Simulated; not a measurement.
# Thickness series of a NbN/GaN/TaC junction, part 6 of 6

Wanted: T(E), the conductance and its decay constant for NbN/GaN/TaC. The lower electrode is NbN rock salt(111), the upper one TaC rock salt(111); the barrier is GaN wurtzite(0001) (whole bilayers). In the first transport cell, after relaxation, the nearest pair of electrode and barrier is Nb–N at 2.51 Å, at a slant, at the lower face and C–Ga at 2.51 Å, at a slant, at the upper one. All share a net of side 3.125 Å, which strains the lower electrode by +0.0 %, the upper one by -1.4 % and the barrier by -2.9 %, against typed lattice constants near PBE's. The first steps treat the bulk electrodes alone.

PBE DFT, plane waves, PAW files (the session's first sound run).

So far. Step 9 (Conductance on a fine mesh, atomic planes in the …): G = 2.2e12 S/m² (1/G = 0.464 Ω µm²), 0.32 times the step before of this kind. The largest error estimate is 97 %, from the leads' potential steps. In the worse lead the potential repeats within 19 meV, which the program lets pass, though it still puts 97 % of error on the junction's conductance through them. Step 11 (Decay with thickness): From the end points alone, β = ln(1.56e+14 / 2.15e+12) / 16.00 Å = 4.28 / 16.00 Å = 0.27 Å⁻¹.

## Step 13: A check of the settings, 34 atoms

This step: PBE DFT, plane waves, PAW files; ballistic transmission by layer matching between semi-infinite leads; changed: kpoints.mp_grid.grid = [4, 4, 1], scf.occupations.method = "fermi_dirac", scf.occupations.width = 0.05.

System of this step: NbN/GaN/TaC. The cell holds 34 atoms: 8 Nb, 9 N, 2 Ga, 8 C and 7 Ta. Its edges and angles: a = 3.125 Å, b = 3.125 Å, c = 56.985 Å, α = 90.0°, β = 90.0°, γ = 120.0°. Regions: left electrode, 15 atoms (8 Nb and 7 N); barrier, 4 atoms (2 N and 2 Ga); right electrode, 15 atoms (8 C and 7 Ta). Vacuum lies along c.

This run repeats an earlier one, its twin (the conductance run, 4 atomic planes between the electrodes), with two settings changed (kpoints.mp_grid.grid, scf.occupations.width; files written aside). It is meant to test whether the SCF mesh is converged and how much rests on the smearing. Where the input is shown as a difference, that is against the step before, not the twin.

input.yaml

```yaml
crystal:
  lattice:
    - [3.125, 0.0, 0.0]
    - [-1.5625, 2.7063293868, 0.0]
    - [0.0, 0.0, 56.9850634854]
  atoms:
    - { symbol: Nb, position: [0.33333333, 0.66666667, 0.1228392068] }
    - { symbol: "N", position: [0.66666667, 0.33333333, 0.145240059] }
    - { symbol: Nb, position: [0.0, 0.0, 0.1676409112] }
    - { symbol: "N", position: [0.33333333, 0.66666667, 0.1900417634] }
    - { symbol: Nb, position: [0.66666667, 0.33333333, 0.2124426156] }
    - { symbol: "N", position: [0.0, 0.0, 0.2348434678] }
    - { symbol: Nb, position: [0.33333333, 0.66666667, 0.25724432] }
    - { symbol: "N", position: [0.66666667, 0.33333333, 0.2796451722] }
    - { symbol: Nb, position: [0.0, 0.0, 0.3020460244] }
    - { symbol: "N", position: [0.33333333, 0.66666667, 0.3244468766] }
    - { symbol: Nb, position: [0.66666667, 0.33333333, 0.3468477288] }
    - { symbol: "N", position: [0.0, 0.0, 0.369248581] }
    - { symbol: Nb, position: [0.33333333, 0.66666667, 0.3916494332] }
    - { symbol: "N", position: [0.66666667, 0.33333333, 0.4140502854] }
    - { symbol: Nb, position: [0.0, 0.0, 0.4357165468] }
    - { symbol: "N", position: [0.33333333, 0.66666667, 0.4663302511] }
    - { symbol: Ga, position: [0.66666667, 0.33333333, 0.4810014592] }
    - { symbol: "N", position: [0.66666667, 0.33333333, 0.5148591018] }
    - { symbol: Ga, position: [0.33333333, 0.66666667, 0.529490129] }
    - { symbol: C, position: [0.66666667, 0.33333333, 0.5602081872] }
    - { symbol: Ta, position: [0.0, 0.0, 0.5797350316] }
    - { symbol: C, position: [0.33333333, 0.66666667, 0.6026139364] }
    - { symbol: Ta, position: [0.66666667, 0.33333333, 0.6254928411] }
    - { symbol: C, position: [0.0, 0.0, 0.6483717458] }
    - { symbol: Ta, position: [0.33333333, 0.66666667, 0.6712506506] }
    - { symbol: C, position: [0.66666667, 0.33333333, 0.6941295553] }
    - { symbol: Ta, position: [0.0, 0.0, 0.71700846] }
    - { symbol: C, position: [0.33333333, 0.66666667, 0.7398873648] }
    - { symbol: Ta, position: [0.66666667, 0.33333333, 0.7627662695] }
    - { symbol: C, position: [0.0, 0.0, 0.7856451742] }
    - { symbol: Ta, position: [0.33333333, 0.66666667, 0.808524079] }
    - { symbol: C, position: [0.66666667, 0.33333333, 0.8314029837] }
    - { symbol: Ta, position: [0.0, 0.0, 0.8542818884] }
    - { symbol: C, position: [0.33333333, 0.66666667, 0.8771607932] }
kpoints:
  mp_grid: { grid: [4, 4, 1] }
scf:
  occupations: { method: fermi_dirac, width: 0.05 }
  max_iter: 150
hamiltonian:
  xc: pbe
output:
  transmission:
    kmesh: [30, 30]
    e_range: [-0.26, 0.27]
    de: 0.0375
    leads: [[6, 8], [26, 28]]
```

Command:

```bash
> dft run input.yaml --threads 4 --pin off --max-ram 12288MiB --backend cpu --events-out ev --progress --plain --runs-dir out
```

Numbers of over 12 decimals in the logs are rounded to 6 here.

Output:

```text
[...]
Crystal: 34 atoms, lattice volume = 481.939 Å³
Basis set: ecut = 420 eV, 9359 PW (Γ)
Bands: 183, of which v1, the nominal top of the filled ones, is band 149 counted from 1 (148 counted from 0)
Symmetry: 6 space group operations
[...]
k-points: 4 of 16 (time reversal used)
[...]
SCF iter   1: F=—  HF=-118990.161553 eV  |F-HF|=—  |Δ(HF+E_count)|=         —  Δρ=1.91e-2  dr2=2.44e2  ethr=1.77e-3  ⟨swp⟩=7.5  Hψ=3315  notcnv=0  defer=16
[...]
SCF iter  14: F=-118989.129360 eV  HF=-118989.129360 eV  |F-HF|=2.14e-8  |Δ(HF+E_count)|=  8.29e-10  Δρ=9.56e-7  dr2=2.41e-8  ethr=3.36e-11  ⟨swp⟩=13.0  Hψ=2545  notcnv=0
SCF 1 converged in 14 iterations: F = -118989.129360 eV  dr2 = 2.41e-8
[...]
transmission: 422 of 4186 steps passed
transmission: 840 of 4186 steps passed
[...]
transmission: 4186 of 4186 steps passed
SCF converged after 14 iterations
Free energy (F): -118989.129360 eV
[...]
Internal energy: -118988.995909 eV  (E = F + TS)
E sigma→0 (E₀):  -118989.062635 eV
Entropy (-TS):   -0.133451 eV (-3.925 meV/atom)
Fermi energy:    13.387987 eV
[...]
--- Band table (eV) ---
  k-point 0: bands = [... 145 lower, 12.7427, 12.8536, 12.9140, 12.9140, 12.9765, 12.9765, 13.0492, 13.0492, ... 30 higher]
  k-point 1: bands = [... 145 lower, 12.9318, 12.9821, 13.0218, 13.2094, 13.2302, 13.4618, 13.5043, 13.5611, ... 30 higher]
  k-point 2: bands = [... 145 lower, 13.1238, 13.2845, 13.3758, 13.7504, 13.9853, 14.4048, 14.6321, 14.8970, ... 30 higher]
  k-point 3: bands = [... 145 lower, 12.9888, 13.3020, 13.3719, 13.5494, 13.5769, 13.8814, 14.0299, 14.0718, ... 30 higher]
--- Transmission ---
  basis      : 73 plane waves across, 46 finite elements along
  points     : 91, standing for a mesh of 30 x 30
[...]
filled         : 67.5 meV under the level at which it is neutral
    channels       : 1.775556e0 a spin
[...]
slowest decay  : 0.0017 /Å at (0.2333, 0.2000)
[...]
filled         : 11.1 meV under the level at which it is neutral
    channels       : 1.233333e0 a spin
[...]
slowest decay  : 0.1352 /Å at (0.3333, 0.3000)
  junction   : crystal 0 to crystal 1, 17.09 to 40.98 Å
    transmission   : 1.559884e-1 a spin
[...]
resistance     : 6.1378e-3 Ω µm² beyond half of each lead's own
```

Wall time 2.1 min (4 threads of Arm Neoverse V1, shared host); peak memory 1.7 GiB.

Residual by cycle:

cycle, log10 residual and a bar from the least value:
```
        1        2.4 #############################
        2        2.7 ##############################
        3        1.9 ############################
        5        0.0 ######################
        6       -0.8 ####################
        7       -1.6 #################
        8       -2.8 ##############
        9       -3.3 #############
       10       -4.0 ###########
       12       -5.9 #####
       13       -6.7 ###
       14       -7.6
```

The run finished with changed settings (kpoints.mp_grid.grid = [4, 4, 1], scf.occupations.method = "fermi_dirac" and scf.occupations.width = 0.05); it serves as a test.

The conductance is 1.5e14 S/m² against 1.6e14 S/m² in the twin: a change of -7 %, at 0.58 times the CPU time.

The two runs compared:

```tsv
quantity	this run	sound run	difference
free energy (eV)	-118989.13	-118989.60	0.468
Fermi energy (eV)	13.388	13.388	-1.4e-5
transmission at the Fermi level (a spin, zone mean)	0.15599	0.17113	-0.0151
channels of the lower lead	1.7756	1.8089	-0.0333
channels of the upper lead	1.2333	1.2467	-0.0133
potential step in the lower lead (meV)	87.2	19	68.2
ballistic conductance of the lower lead (S/m²)	1.662e15	1.664e15	-2.0e12
potential step in the upper lead (meV)	51.4	79.3	-27.9
ballistic conductance of the upper lead (S/m²)	1.133e15	1.130e15	3.1e12
junction conductance (S/m²)	1.454e14	1.563e14	-1.1e13
```

The two runs differ clearly in the potential step in the lower lead: 87.2 meV against 19 meV.

## Step 14: Outcome

| Property | Result |
| --- | --- |
| 1/G at 7.09 Å gap | 0.00640 Ω um² |
| 1/G at 23.1 Å gap | 0.464 Ω um² |
| decay constant β | 0.25 Å⁻¹ |

What this shows: A fit of ln G against d gives β = 0.25 Å⁻¹, and step by step the slopes are 0.48, 0.11 and 0.22 Å⁻¹. They differ by more than a fifth, so the fit is an average; how much of this is a real bend and how much error of the runs wasn't traced. At the Fermi level the layers of the barrier in the wide-window run (8 planes) hold from 0.013 to 0.12 states an eV and atom. The program's largest error estimate on these conductances is 97 %, from the leads' potential steps, in the run that gave 2.2e12 S/m², so that value may be off by a large factor, and what is derived from it shares the doubt. In 1 of these 4 runs a lead's potential steps by more than 25 meV, which the program flags as too much. No spin-orbit coupling, phonons, disorder or image charges enter; the interfaces are ordered, one cell wide and lattice-matched by strain. Semilocal gaps are too small, which can bring a band edge of the barrier nearer to the Fermi level than it is.

[Logs are printed without paths, hosts, clocks, repeated set-up lines and the standing remarks that a program may print on its own settings, such as how far it seeks lower states.]

[Hosts, paths, dates, database ids (printed as entryN), source tags and the programs' standing remarks are cut or masked in the printed files.]
